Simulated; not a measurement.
**NbB2/SiC/NbB2: current against voltage**

What current flows through NbB2/SiC/NbB2, and is the curve linear and symmetric? Both electrodes are NbB2 AlB2(0001); the barrier is SiC wurtzite(0001) (whole bilayers). In the first transport cell, after relaxation, the nearest pair of electrode and barrier is B–Si at 3.03 Å, along the normal, too long for a bond, at the lower face and B–Si at 2.92 Å, at a slant, too long for a bond, at the upper one. A gap without bonds adds to the barrier. All share a net of side 3.11 Å, which strains the lower electrode by +0.0 % and the barrier by +0.7 %, against typed lattice constants near PBE's. The first steps treat the bulk electrodes alone.

Main program and level: unnamed code; PBE DFT, plane waves, PAW files, in the first sound run; inputs show where later runs differ.

This is a report of a sequence of runs, with most program output left out.

**1. The starting structure**

It takes space group P6/mmm (No. 191, hexagonal). The conventional cell has a = 3.110 Å, b = 3.110 Å, c = 3.320 Å, α = 90.00°, β = 90.00°, γ = 120.00°. Nb has 12 B at 2.45 Å nearest. B has 3 B at 1.80 Å and 6 Nb at 2.45 Å nearest. Farther neighbours are not listed.

**2. The strained electrode**

The electrode is held to the junction's net and relaxed along the normal; its spacing is used for the ideal lead layers.

The input, input.yaml:

```yaml
crystal:
  lattice:
    - [3.11, 0.0, 0.0]
    - [-1.555, 2.6933390058, 0.0]
    - [0.0, 0.0, 3.32]
  atoms:
    - { symbol: Nb, position: [0.0, 0.0, 0.0] }
    - { symbol: B, position: [0.3333333333, 0.6666666667, 0.5] }
    - { symbol: B, position: [0.6666666667, 0.3333333333, 0.5] }
kpoints:
  mp_grid: { grid: [12, 12, 9] }
scf:
  occupations: { method: fermi_dirac, width: 0.1 }
  max_iter: 150
hamiltonian:
  xc: pbe
relax:
  f_tol: 0.01
  max_steps: 40
  cell: { fix: [a, b, angles] }
```

Command:

```sh
dft run input.yaml --threads 4 --pin off --max-ram 16384MiB --backend cpu --events-out ev --progress --plain --runs-dir out
```

Wall time 2.4 s (4 threads of Arm Neoverse V1, shared host); peak memory 0.35 GiB; 8.4 s of CPU time.

The steps of the relaxation:

| step | energy less that of the first step (eV) | largest force component (eV/Å) | pressure (GPa) | volume (Å³) |
| --- | --- | --- | --- | --- |
| 1 | 0.0000 | 0.0000 | 0.43 | 27.81 |
| 2 | -0.0002 | 0.0000 | -0.62 | 27.92 |
| 3 | -0.0002 | 0.0000 | -0.36 | 27.89 |
| 4* | -0.0003 | 0.0000 | -0.36 | 27.89 |

Relaxation steps marked * repeat the geometry before them on a plane-wave basis chosen anew for their cell, so energy and pressure can jump there.

Forces are held to the 24 operations that the run works with; a distortion that breaks them can't arise in this run.

| conventional cell, symmetrised | before | after | change |
| --- | --- | --- | --- |
| a (Å) | 3.110 | 3.110 | +0.0 % |
| b (Å) | 3.110 | 3.110 | +0.0 % |
| c (Å) | 3.320 | 3.330 | +0.3 % |
| volume (Å³/atom) | 9.27 | 9.30 | +0.3 % |

The relaxed structure:

```xyz
3
Lattice="3.1100 0.0000 0.0000 -1.5550 2.6933 0.0000 0.0000 0.0000 3.3298" Properties=species:S:1:pos:R:3 pbc="T T T"
Nb    0.0000    0.0000    0.0000
B     0.0000    1.7956    1.6649
B     1.5550    0.8978    1.6649
```

Numbers from this step:

- free energy: -4866.3243 eV
- Fermi energy: 18.31 eV
- pressure: -0.3596 GPa

**3. Relaxing the interfaces**

System of this step: NbB2/SiC/NbB2. The cell holds 20 atoms: 4 Nb, 8 B, 4 C and 4 Si. Cell: a = 3.110 Å, b = 3.110 Å, c = 36.351 Å, α = 90.0°, β = 90.0°, γ = 120.0°. Vacuum lies along c.

The starting distances are typed guesses, too rough for a quantity that is exponential in distance. A short slab in vacuum serves: only the barrier and the layers next to it are taken over, and later cells can add or drop layers in the barrier's middle. The dipole correction removes the field that unlike faces would set up across the vacuum.

The input, input.yaml:

```yaml
crystal:
  lattice:
    - [3.11, 0.0, 0.0]
    - [-1.555, 2.6933390058, 0.0]
    - [0.0, 0.0, 36.3513282718]
  atoms:
    - { symbol: Nb, position: [0.0, 0.0, 0.2200744892] }
    - { symbol: B, position: [0.33333333, 0.66666667, 0.2657399457] }
    - { symbol: B, position: [0.66666667, 0.33333333, 0.2657399457] }
    - { symbol: Nb, position: [0.0, 0.0, 0.3114054022] }
    - { symbol: B, position: [0.33333333, 0.66666667, 0.3570708587] }
    - { symbol: B, position: [0.66666667, 0.33333333, 0.3570708587] }
    - { symbol: C, position: [0.0, 0.0, 0.3873311009] }
    - { symbol: Si, position: [0.33333333, 0.66666667, 0.4044084572] }
    - { symbol: C, position: [0.33333333, 0.66666667, 0.4567512482] }
    - { symbol: Si, position: [0.0, 0.0, 0.4738286045] }
    - { symbol: C, position: [0.0, 0.0, 0.5261713955] }
    - { symbol: Si, position: [0.33333333, 0.66666667, 0.5432487518] }
    - { symbol: C, position: [0.33333333, 0.66666667, 0.5955915428] }
    - { symbol: Si, position: [0.0, 0.0, 0.6126688991] }
    - { symbol: B, position: [0.33333333, 0.66666667, 0.6429291413] }
    - { symbol: B, position: [0.66666667, 0.33333333, 0.6429291413] }
    - { symbol: Nb, position: [0.0, 0.0, 0.6885945978] }
    - { symbol: B, position: [0.33333333, 0.66666667, 0.7342600543] }
    - { symbol: B, position: [0.66666667, 0.33333333, 0.7342600543] }
    - { symbol: Nb, position: [0.0, 0.0, 0.7799255108] }
kpoints:
  mp_grid: { grid: [8, 8, 1] }
scf:
  occupations: { method: fermi_dirac, width: 0.1 }
  max_iter: 150
hamiltonian:
  xc: pbe
efield:
  axis: 3
  dipole_correction: true
relax:
  f_tol: 0.04
  max_steps: 60
output:
  forces: true
```

The job ended after 69 s (4 threads; peak memory 0.86 GiB).

The steps of the relaxation:

| step | energy less that of the first step (eV) | largest force component (eV/Å) |
| --- | --- | --- |
| 1 | 0.0000 | 7.4909 |
| 2 | -2.2306 | 5.0944 |
| 3 | -4.8270 | 3.3847 |
| 4 | -6.0885 | 2.2854 |
| 5 | -7.0007 | 1.3423 |
| 6 | -7.6209 | 1.1786 |
| 7 | -8.1521 | 0.8449 |
| 8 | -8.5315 | 0.3410 |
| 9 | -8.7260 | 0.1399 |
| 10 | -8.7975 | 0.0879 |
| 11 | -8.8025 | 0.0789 |
| 12 | -8.8032 | 0.0088 |
| 13 | -8.8032 | 0.0087 |

The run keeps the 6 symmetry operations that it works with, so distortions that break them were not tested.

The atoms that moved most (Å):

| atom | dx | dy | dz | length |
| --- | --- | --- | --- | --- |
| B6 | 0.000 | 0.000 | -1.361 | 1.361 |
| B5 | 0.000 | 0.000 | -1.361 | 1.361 |
| Nb4 | 0.000 | 0.000 | -1.340 | 1.340 |
| B2 | 0.000 | 0.000 | -1.335 | 1.335 |
| B3 | 0.000 | 0.000 | -1.334 | 1.334 |
| Nb17 | 0.000 | 0.000 | 1.305 | 1.305 |
| B15 | 0.000 | 0.000 | 1.298 | 1.298 |
| B18 | 0.000 | 0.000 | 1.292 | 1.292 |

Final coordinates:

```cif
data_structure
_symmetry_space_group_name_H-M 'P 1'
_symmetry_Int_Tables_number 1
_cell_length_a 3.1100
_cell_length_b 3.1100
_cell_length_c 36.3513
_cell_angle_alpha 90.000
_cell_angle_beta 90.000
_cell_angle_gamma 120.000
_cell_volume 304.49
loop_
_atom_site_label
_atom_site_type_symbol
_atom_site_fract_x
_atom_site_fract_y
_atom_site_fract_z
_atom_site_occupancy
Nb1 Nb 0.00000 0.00000 0.18781 1
B2 B 0.33333 0.66667 0.22903 1
B3 B 0.66667 0.33333 0.22903 1
Nb4 Nb 0.00000 0.00000 0.27455 1
B5 B 0.33333 0.66667 0.31964 1
B6 B 0.66667 0.33333 0.31963 1
C7 C 0.00000 0.00000 0.39341 1
Si8 Si 0.33333 0.66667 0.40312 1
C9 C 0.33333 0.66667 0.45829 1
Si10 Si 0.00000 0.00000 0.47362 1
C11 C 0.00000 0.00000 0.52714 1
Si12 Si 0.33333 0.66667 0.54343 1
C13 C 0.33333 0.66667 0.59696 1
Si14 Si 0.00000 0.00000 0.61401 1
B15 B 0.33333 0.66667 0.67863 1
B16 B 0.66667 0.33333 0.67721 1
Nb17 Nb 0.00000 0.00000 0.72449 1
B18 B 0.33333 0.66667 0.76981 1
B19 B 0.66667 0.33333 0.76955 1
Nb20 Nb 0.00000 0.00000 0.81063 1
```

This step gave:

```
free energy  : -23005.1009 eV
Fermi energy : 7.642 eV
```

The largest force component on a free atom ends at 0.0087 eV/Å. At one or more of this run's solves the program warned of density in the dipole ramp over its bound, where dipole, forces and levels can be off.

**4. Current against voltage**

This step: PBE DFT, plane waves, PAW files; current against voltage, self-consistent between two reservoirs.

System of this step: NbB2/SiC/NbB2. The cell holds 58 atoms: 32 B, 14 Nb, 6 C and 6 Si. Cell: a = 3.110 Å, b = 3.110 Å, c = 78.684 Å, α = 90.0°, β = 90.0°, γ = 120.0°. Regions: left electrode, 23 atoms (16 B and 7 Nb); barrier, 12 atoms (6 C and 6 Si); right electrode, 23 atoms (16 B and 7 Nb). Vacuum lies along c.

Under bias the potential drop changes the barrier, so density and potential are solved anew at each voltage between two reservoirs. The leads must hold the reservoirs as well as the screening charge.

The input, input.yaml:

```yaml
crystal:
  lattice:
    - [3.11, 0.0, 0.0]
    - [-1.555, 2.6933390058, 0.0]
    - [0.0, 0.0, 78.6844224485]
  atoms:
    - { symbol: B, position: [0.33333333, 0.66666667, 0.0889629711] }
    - { symbol: B, position: [0.66666667, 0.33333333, 0.0889629711] }
    - { symbol: Nb, position: [0.0, 0.0, 0.1101222658] }
    - { symbol: B, position: [0.33333333, 0.66666667, 0.1312815606] }
    - { symbol: B, position: [0.66666667, 0.33333333, 0.1312815606] }
    - { symbol: Nb, position: [0.0, 0.0, 0.1524408553] }
    - { symbol: B, position: [0.33333333, 0.66666667, 0.17360015] }
    - { symbol: B, position: [0.66666667, 0.33333333, 0.17360015] }
[... 46 atom lines left out ...]
    - { symbol: B, position: [0.66666667, 0.33333333, 0.8687184394] }
    - { symbol: Nb, position: [0.0, 0.0, 0.8898777342] }
    - { symbol: B, position: [0.33333333, 0.66666667, 0.9110370289] }
    - { symbol: B, position: [0.66666667, 0.33333333, 0.9110370289] }
kpoints:
  mp_grid: { grid: [12, 12, 1] }
scf:
  occupations: { method: fermi_dirac, width: 0.1 }
  max_iter: 150
hamiltonian:
  xc: pbe
output:
  current_voltage:
    bias: [0.1, 0.8, 1.0, 1.8]
    kmesh: [18, 18]
    leads: [[9, 12], [46, 49]]
    electrode_ends: [21, 36]
  write_potential: true
  write_density: true
  volumetric_format: npy
  elf: true
```

Elapsed: 53 min, on 4 threads; peak memory 6.7 GiB; 3.1 h of CPU time.

Numbers from this step:

| Property | Result |
| --- | --- |
| free energy | -74068.6219 eV |
| Fermi energy | 12.03 eV |
| conductance at zero bias | 8.47e12 S/m² |

Checks by voltage:

| bias (V) | current density (ampere/m²) | current on every other mesh point (ampere) | drop across the junction (V) | electrons moved | electrons in bound states | misfit, lower lead (eV) | misfit, upper lead (eV) | iterations |
| --- | --- | --- | --- | --- | --- | --- | --- | --- |
| 0 | 0 | 0 | 0 | 0 | 0 | 0.03976 | 0.02704 | 9 |
| 0.1 | 1.68e12 | 2.93e-7 | 0.09744 | 1.89e-4 | 0.001702 | 0.03996 | 0.02827 | 9 |
| 0.8 | 3.51e12 | 2.48e-7 | 0.789 | -0.001004 | 0.02158 | 0.04027 | 0.03591 | 12 |
| 1 | 4.26e12 | 3.21e-7 | 0.9871 | -0.001695 | 0.0414 | 0.04003 | 0.03874 | 9 |
| 1.8 | 5.61e12 | 4.70e-7 | 1.778 | -0.003177 | 0.1835 | 0.03976 | 0.04641 | 13 |

Cell area 8.376 Å^2. Table of current through one cell by bias:

| bias (V) | current through one cell (nA) |
| --- | --- |
| 0.000 | 0 |
| 0.100 | 140 |
| 0.800 | 294 |
| 1.000 | 357 |
| 1.800 | 470 |

Bias 0 V. The transmission and channels, zone mean by energy, zero at the mean Fermi level:

| energy (eV) | transmission | channels, left | channels, right |
| --- | --- | --- | --- |
| -0.259 | 0.0115 | 1.15 | 1.15 |
| -0.233 | 0.0105 | 1.16 | 1.15 |
| -0.207 | 0.0117 | 1.16 | 1.16 |
| -0.181 | 0.00631 | 1.24 | 1.20 |
| -0.155 | 0.00591 | 1.29 | 1.29 |
| -0.129 | 0.0138 | 1.29 | 1.29 |
| -0.103 | 0.0138 | 1.33 | 1.33 |
| -0.078 | 0.0112 | 1.29 | 1.29 |
| -0.052 | 0.00800 | 1.29 | 1.29 |
| -0.026 | 0.0377 | 1.33 | 1.33 |
| 0.000 | 0.00585 | 1.33 | 1.33 |
| 0.026 | 0.00523 | 1.33 | 1.33 |
| 0.052 | 0.00638 | 1.34 | 1.34 |
| 0.078 | 0.0110 | 1.38 | 1.38 |
| 0.103 | 0.00607 | 1.36 | 1.38 |
| 0.129 | 0.00593 | 1.42 | 1.38 |
| 0.155 | 0.00677 | 1.45 | 1.45 |
| 0.181 | 0.00762 | 1.45 | 1.45 |
| 0.207 | 0.0122 | 1.47 | 1.44 |
| 0.233 | 0.00409 | 1.58 | 1.58 |
| 0.259 | 0.00318 | 1.62 | 1.62 |

Bias 1.8 V. The transmission and channels, zone mean by energy, zero at the mean Fermi level:

| energy (eV) | transmission | channels, left | channels, right |
| --- | --- | --- | --- |
| -1.112 | 0.0119 | 0.231 | 1.18 |
| -1.034 | 0.0132 | 0.225 | 1.29 |
| -1.008 | 0.00914 | 0.151 | 1.29 |
| -0.905 | 6.7e-4 | 0.225 | 1.29 |
| -0.801 | 7.6e-4 | 0.194 | 1.38 |
| -0.698 | 6.9e-4 | 0.25 | 1.45 |
| -0.595 | 0.00124 | 0.435 | 1.62 |
| -0.517 | 0.0135 | 0.454 | 1.61 |
| -0.491 | 0.00285 | 0.509 | 1.69 |
| -0.388 | 0.00297 | 0.491 | 1.76 |
| -0.310 | 0.00363 | 0.602 | 1.76 |
| -0.207 | 0.00188 | 0.682 | 1.92 |
| -0.103 | 0.00312 | 0.719 | 1.94 |
| 0.000 | 8.1e-4 | 0.830 | 2.00 |
| 0.103 | 5.9e-4 | 0.830 | 1.92 |
| 0.207 | 6.6e-4 | 0.923 | 2.13 |
| 0.233 | 7.1e-4 | 0.960 | 2.13 |
| 0.310 | 7.7e-4 | 1.07 | 2.00 |
| 0.388 | 0.00111 | 1.03 | 1.94 |
| 0.491 | 0.00129 | 0.978 | 1.77 |
| 0.595 | 0.00311 | 1.05 | 1.81 |
| 0.698 | 0.0159 | 1.16 | 1.87 |
| 0.724 | 0.0182 | 1.24 | 1.81 |
| 0.801 | 0.0171 | 1.33 | 1.79 |
| 0.905 | 0.00188 | 1.33 | 1.88 |
| 1.008 | 7.2e-4 | 1.38 | 1.82 |
| 1.112 | 2.8e-4 | 1.58 | 1.71 |

Hartree potential energy less that at 0 V, planar mean against z:

| z (Å) | 0.1 V (eV) | 0.8 V (eV) | 1 V (eV) | 1.8 V (eV) |
| --- | --- | --- | --- | --- |
| 5 | 0.0424 | 0.334 | 0.420 | 0.772 |
| 10 | 0.0499 | 0.394 | 0.495 | 0.907 |
| 15 | 0.0498 | 0.394 | 0.495 | 0.908 |
| 20 | 0.0494 | 0.393 | 0.494 | 0.906 |
| 25 | 0.0491 | 0.393 | 0.494 | 0.908 |
| 30 | 0.0445 | 0.382 | 0.482 | 0.892 |
| 35 | 0.0319 | 0.295 | 0.343 | 0.477 |
| 40 | -0.00328 | -0.0243 | -0.0421 | -0.163 |
| 45 | -0.0390 | -0.346 | -0.433 | -0.784 |
| 50 | -0.0489 | -0.406 | -0.507 | -0.891 |
| 55 | -0.0490 | -0.401 | -0.501 | -0.885 |
| 60 | -0.0476 | -0.389 | -0.485 | -0.859 |
| 65 | -0.0500 | -0.407 | -0.506 | -0.896 |
| 70 | -0.0497 | -0.404 | -0.503 | -0.888 |
| 75 | -0.0315 | -0.260 | -0.322 | -0.563 |

Electrostatic potential energy in the ca plane at fractional y = 0.667, with atoms of B and Si and C within 0.2 Å of it. With pseudopotentials it is smooth inside the atoms' cores, unlike the true potential.

Ten even steps from '0' (-49 eV) to '9' (16 eV), each cell a mean:
```
88876678888876678999999999999999887899999999
88876678888876678889999999999999887899999999
88887788888887788989999999888999988999988889
57898898756898899766899997436898678999874358
02799998301799998401699984002783027999840027
02799997301799998301699973002783017999830026
46898898756899998756899986335897568999863358
88887788888888788989999998878999888999988789
```
Columns run along c (16.0 Å, from fractional 0.30 to 0.50 of the cell; values clipped at the 3rd and 97th percentile), rows up along a (3.1 Å). Atoms in or near the plane, at fractional coordinates: B at (0.30, 0.33), B at (0.34, 0.33), B at (0.38, 0.33), Si at (0.42, 0.33), C at (0.45, 0.33), Si at (0.49, 0.33).

ELF in the ca plane at fractional y = 0.667, with atoms of B and Si and C within 0.2 Å of it. It is the smooth field of the valence electrons, not physical close to the nuclei.

Ten even steps from '0' (0.05) to '9' (0.88), each cell a mean:
```
00245423467862002455433456631342246642342246
00245323467762002444433456531342245531342245
23689732368873236887423578752121267752121257
68889841147644688898412677764212576664212566
99625740022224996257302530155434640156434651
99614740022224996157302520155435640056434650
78878841146534788788412676664223565565212565
34689841358874346897422578752121367752121357
```
Columns run along c (16.0 Å, from fractional 0.50 to 0.70 of the cell), rows up along a (3.1 Å). Atoms in or near the plane, at fractional coordinates: C at (0.51, 0.33), Si at (0.55, 0.33), C at (0.58, 0.33), B at (0.61, 0.33), B at (0.66, 0.33), B at (0.70, 0.33).

Valence density in the ca plane at fractional y = 0.667, with atoms of B and Si and C within 0.2 Å of it. It is the smooth field of the valence electrons, not physical close to the nuclei.

Ten even steps from '0' (0.1 e/Å³) to '9' (1.8 e/Å³), each cell a mean:
```
00011100012210000111000011111343111111343111
00011100012210000111000011112343111111343111
00122100012210001221000012211121112211121112
12465200001111124652000123321101123321101123
24898410001001358983000122221001132221000132
35899410000001358983000122221001132221000132
12466300001111125752000123321001123321101123
00123100012210001221000012211121122211121112
```
Columns run along c (16.0 Å, from fractional 0.50 to 0.70 of the cell), rows up along a (3.1 Å). Atoms in or near the plane, at fractional coordinates: C at (0.51, 0.33), Si at (0.55, 0.33), C at (0.58, 0.33), B at (0.61, 0.33), B at (0.66, 0.33), B at (0.70, 0.33).

All 5 points reached self-consistency. On every other mesh point the currents change by up to 109 %. The leads' potential repeats within 46 meV, on the large side, so longer leads could move the currents.

(Continued in part 2 of 2.)

[Logs are printed without paths, hosts, clocks, repeated set-up lines and the standing remarks that a program may print on its own settings, such as how far it seeks lower states.]

[Hosts, paths, dates, database ids (printed as entryN), source tags and the programs' standing remarks are cut or masked in the printed files.]
